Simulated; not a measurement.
# Simulated STM of Au(531), part 2 of 2

Aim: Tersoff-Hamann images and vacuum spectra of Au(531).

Plane-wave DFT, r2SCAN, built-in PAW (the session's first sound run).

So far, work function, upper face (eV): step 2 (relaxing the slab) 4.96; step 3 (band densities for the images) 4.88.

## (4) Another functional: hamiltonian.xc = "lda"

This step: plane-wave DFT, LDA, built-in PAW; Tersoff-Hamann images, but for the change named below.

The geometry is kept and the functional is LDA; other changes against the main runs: but for the change named below files and cutoff 500 → 420.

input.yaml

```yaml
crystal:
  lattice:
    - [4.99695908, 0.0, 0.0]
    - [-0.83282651, 4.92706809, 0.0]
    - [0.0, 0.0, 23.8964587186]
  atoms:
    - { symbol: Au, position: [0.77142857, 0.62857143, 0.3557012401] }
    - { symbol: Au, position: [0.02857143, 0.17142857, 0.3845609921] }
    - { symbol: Au, position: [0.28571429, 0.71428571, 0.4134207441] }
    - { symbol: Au, position: [0.5373545612, 0.2552854578, 0.4385937099] }
    - { symbol: Au, position: [0.7980558375, 0.8002487337, 0.4725442637] }
    - { symbol: Au, position: [0.0533219632, 0.341134963, 0.502477488] }
    - { symbol: Au, position: [0.3173793322, 0.8912367574, 0.5283110069] }
    - { symbol: Au, position: [0.580932349, 0.4473948137, 0.5625752472] }
    - { symbol: Au, position: [0.8119185522, 0.9798634791, 0.5962207863] }
    - { symbol: Au, position: [0.0860176546, 0.5282075193, 0.6191362904] }
    - { symbol: Au, position: [0.3231956001, 0.0677865427, 0.6395769012] }
kpoints:
  mp_grid: { grid: [12, 12, 1] }
hamiltonian:
  xc: lda
scf:
  occupations: { method: fermi_dirac, width: 0.05 }
  convergence: { dr2_threshold: 1.0e-09 }
  n_extra_bands: 23
efield:
  axis: 3
  dipole_correction: true
  ramp_position: 0.97
  ramp_width: 0.06
output:
  band_densities: [{ e_range: [-0.7, 0] }, { e_range: [0, 0.7] }]
  write_potential: true
  write_density: true
  volumetric_format: npy
```

Started as:

```bash
> dft run input.yaml --threads 4 --pin off --max-ram 12288MiB --backend cpu --events-out ev --progress --plain --runs-dir out
```

It took 5.1 min on 4 threads of Arm Neoverse V1, shared host; peak memory 5.4 GiB.

Numbers from this step:

| Item | Value |
| --- | --- |
| energy at zero smearing | -141509.6849 eV |
| work function, upper face | 5.292 eV |
| work function, lower face | 5.247 eV |
| dipole along the normal | -0.006101 e·Å |
| decay constant at -0.7 V | 1.280 Å⁻¹ |
| decay constant at +0.7 V | 1.177 Å⁻¹ |
| step between the vacuum levels | 0.04484 eV |

Tip height over the top atom over a1 and a2. Constant current at the density 1.177e-05 e/Å^3, sample bias -0.7 V.

Ten even steps from '0' (3.19 Å) to '9' (3.71 Å):
```
678999987654322345
678888877543222235
567788766432111234
567777665321001234
566666554210001234
556665543210001234
556665443100001234
556665443210001234
556665543221112234
566666654332222344
566777665543323344
567777776654333345
667888887665433345
678899988765443445
678999998765443445
678999998875443345
678999998765433345
678999998765433345
```
Columns: a1 from 0 to 0.944; rows upwards: a2 from 0 to 0.944.

Tip height over the top atom over a1 and a2. Constant current at the density 5.110e-05 e/Å^3, sample bias +0.7 V.

Values in Å, 12 rows by 16 columns, each cell a mean:
```
3.55 3.63 3.68 3.71 3.73 3.72 3.69 3.64 3.56 3.48 3.39 3.32 3.30 3.32 3.38 3.46
3.52 3.58 3.63 3.66 3.67 3.66 3.62 3.56 3.48 3.39 3.31 3.25 3.24 3.27 3.34 3.43
3.46 3.52 3.56 3.58 3.58 3.56 3.51 3.45 3.36 3.28 3.20 3.16 3.17 3.22 3.29 3.38
3.42 3.47 3.50 3.52 3.51 3.48 3.43 3.37 3.28 3.20 3.14 3.11 3.13 3.19 3.26 3.34
3.38 3.43 3.46 3.47 3.46 3.43 3.39 3.33 3.25 3.18 3.12 3.10 3.12 3.18 3.25 3.32
3.38 3.42 3.45 3.47 3.47 3.45 3.41 3.36 3.29 3.23 3.17 3.15 3.16 3.20 3.25 3.32
3.40 3.45 3.49 3.52 3.53 3.52 3.50 3.46 3.40 3.34 3.28 3.23 3.22 3.24 3.28 3.34
3.44 3.50 3.55 3.58 3.60 3.60 3.58 3.55 3.49 3.43 3.36 3.31 3.28 3.28 3.32 3.37
3.50 3.56 3.62 3.66 3.69 3.69 3.68 3.64 3.59 3.52 3.44 3.38 3.33 3.33 3.36 3.42
3.54 3.61 3.67 3.71 3.74 3.74 3.73 3.69 3.63 3.56 3.48 3.41 3.36 3.35 3.39 3.45
3.57 3.64 3.71 3.75 3.77 3.77 3.75 3.71 3.65 3.57 3.49 3.41 3.37 3.37 3.41 3.48
3.58 3.65 3.71 3.75 3.77 3.77 3.74 3.70 3.63 3.55 3.46 3.39 3.35 3.35 3.41 3.48
```
Columns: a1 from 0 to 0.944; rows upwards: a2 from 0 to 0.944.

The work function comes to 5.29 eV, +0.41 eV from the first level.

## (5) Another functional: hamiltonian.xc = "pbe"

This step: plane-wave DFT, PBE, built-in PAW; Tersoff-Hamann images, but for the change named below.

The geometry is kept and the functional is PBE; other changes against the main runs: but for the change named below files and cutoff 500 → 420.

Changes to input.yaml since step 4:

```diff
@@ -20,3 +20,3 @@
 hamiltonian:
-  xc: lda
+  xc: pbe
 scf:
```

It took 4.5 min on 4 threads; peak memory 5.4 GiB; 18 min of CPU time.

Numbers from this step:

```
energy at zero smearing        : -144639.6930 eV
work function, upper face      : 4.878 eV
work function, lower face      : 4.838 eV
dipole along the normal        : -0.005483 e·Å
decay constant at -0.7 V       : 1.223 Å⁻¹
decay constant at +0.7 V       : 1.118 Å⁻¹
step between the vacuum levels : 0.04030 eV
```

Tip height over the top atom over a1 and a2. Constant current at the density 1.478e-05 e/Å^3, sample bias -0.7 V.

Ten even steps from '0' (3.19 Å) to '9' (3.72 Å):
```
678999987654322345
678888877643222235
567788766532111234
567777665321001234
566666554210001234
556666543210001234
556665443100001234
556665543210001234
556665543221112234
566666654332222344
566777665543323344
567777776654333345
667888887665433345
678899988765443445
678999998776543445
678999998876543445
678999998765433345
678999998765433345
```
Columns: a1 from 0 to 0.944; rows upwards: a2 from 0 to 0.944.

Tip height over the top atom over a1 and a2. Constant current at the density 6.555e-05 e/Å^3, sample bias +0.7 V.

Ten even steps from '_' (3.08 Å) to '@' (3.79 Å):
```
**##%%@@@@@@@@%%%%##**++==------==++
**##%%%%%%%%%%%%##**++==--::::--==++
++**##%%%%%%####**++==--::..::::--==
++****######****++==--::......::--==
==++**********++==--::..______..::--
==++++++++++++==--::..________..::--
====++++++++====--::..________..::--
====++++++++====--::..________..::--
====++++++++++====--::....__....::--
==++++++****++++====--::......::::--
==++**************++==--::::::::----
++++**##########****++==----::::--==
++**####%%%%%%%%####**++==--------==
**####%%%%@@@@%%%%##**++====----==++
**##%%@@@@@@@@@@%%%%##**++==----==++
**##%%@@@@@@@@@@@@%%##**++==--====++
**##%%@@@@@@@@@@%%%%##**++==--====++
**##%%@@@@@@@@@@%%##**++==------==++
```
Columns: a1 from 0 to 0.944; rows upwards: a2 from 0 to 0.944.

The work function comes to 4.88 eV, -0.00 eV from the first level.

## (6) The same run with other settings

This step: plane-wave DFT, r2SCAN, built-in PAW; Tersoff-Hamann images.

A run with a changed input: it repeats the earlier run that gave the images with kpoints.mp_grid.grid from [12, 12, 1] to [3, 3, 1]; its output block differs too.

Changes to input.yaml since step 5:

```diff
@@ -18,5 +18,5 @@
 kpoints:
-  mp_grid: { grid: [12, 12, 1] }
+  mp_grid: { grid: [3, 3, 1] }
 hamiltonian:
-  xc: pbe
+  xc: r2scan
 scf:
```

It took 55 s on 4 threads; peak memory 2.7 GiB.

```csv
quantity,this run,earlier run,difference
"work function, upper face (eV)",4.927,4.879,0.049
"work function, lower face (eV)",4.865,4.833,0.032
dipole along the normal (e·Å),-0.008552,-0.006200,-0.0024
decay constant at -0.7 V (Å⁻¹),1.316,1.237,0.079
"corrugation at -0.7 V, setpoint from 3.5 Å (Å)",0.3599,0.4982,-0.14
decay constant at +0.7 V (Å⁻¹),1.135,1.135,3.1e-4
"corrugation at +0.7 V, setpoint from 3.5 Å (Å)",0.7829,0.6334,0.15
```

What moves beyond 0.01 in its unit (for the dipole 0.5 % and 5e-5 e·Å, for corrugations under 0.1 Å a tenth of their size): dipole along the normal (-0.00235 e·Å), corrugation at +0.7 V, setpoint from 3.5 Å (+0.149 Å), corrugation at -0.7 V, setpoint from 3.5 Å (-0.138 Å), decay constant at -0.7 V (+0.0788 Å⁻¹) and work function, upper face (+0.0488 eV), among others.

The change shows in the results, which are not taken further.

## (7) The same run with other settings

Another changed input: it repeats the earlier run that gave the images with total_charge to -1; its output block differs too.

Changes to input.yaml since step 6:

```diff
@@ -18,3 +18,3 @@
 kpoints:
-  mp_grid: { grid: [3, 3, 1] }
+  mp_grid: { grid: [12, 12, 1] }
 hamiltonian:
@@ -35 +35,2 @@
   volumetric_format: npy
+total_charge: -1
```

Run time: 0.02 s. Hardware: 4 threads; peak memory 0.023 GiB.

The input was rejected at the start.

The program's message: “Error: efield: with total_charge ≠ 0 without external_charges — the saw-weighted dipole of a charged cell depends on the ramp position (the isolated-slab reference a dipole correction restores does no …”

## (8) Results

| Quantity | Value |
| --- | --- |
| work function | 4.88 eV |
| filled states, sample bias -0.2 V, setpoint the mean density at 3.5 Å | corrugation 0.56 Å, highest over Au |
| filled states, sample bias -0.7 V, setpoint the mean density at 3.5 Å | corrugation 0.50 Å, highest over Au |
| filled states, sample bias -1.5 V, setpoint the mean density at 3.5 Å | corrugation 0.52 Å, highest over Au |
| empty states, sample bias +0.2 V, setpoint the mean density at 3.5 Å | corrugation 0.64 Å, highest over Au |
| empty states, sample bias +0.7 V, setpoint the mean density at 3.5 Å | corrugation 0.63 Å, highest over Au |
| empty states, sample bias +1.5 V, setpoint the mean density at 3.5 Å | corrugation 0.68 Å, highest over Au |

The bright spots lie over Au in the filled states and over Au in the empty states, with corrugations from 0.50 to 0.68 Å. Between 3 and 5 Å the density falls as exp(−2κz) with κ from 1.13 to 1.29 Å⁻¹, so the current drops by a factor of 9.5 to 13 per ångström. On this stepped face the corrugation is mostly the profile of the step. The Tersoff-Hamann model takes an s-wave tip and leaves out forces between tip and sample. The in-plane cell was held at the value typed in, not relaxed. Spin-orbit coupling is left out, which matters for the bands of elements this heavy.

[Logs are printed without paths, hosts, clocks, repeated set-up lines and the standing remarks that a program may print on its own settings, such as how far it seeks lower states.]

[Hosts, paths, dates, database ids (printed as entryN), source tags and the programs' standing remarks are cut or masked in the printed files.]
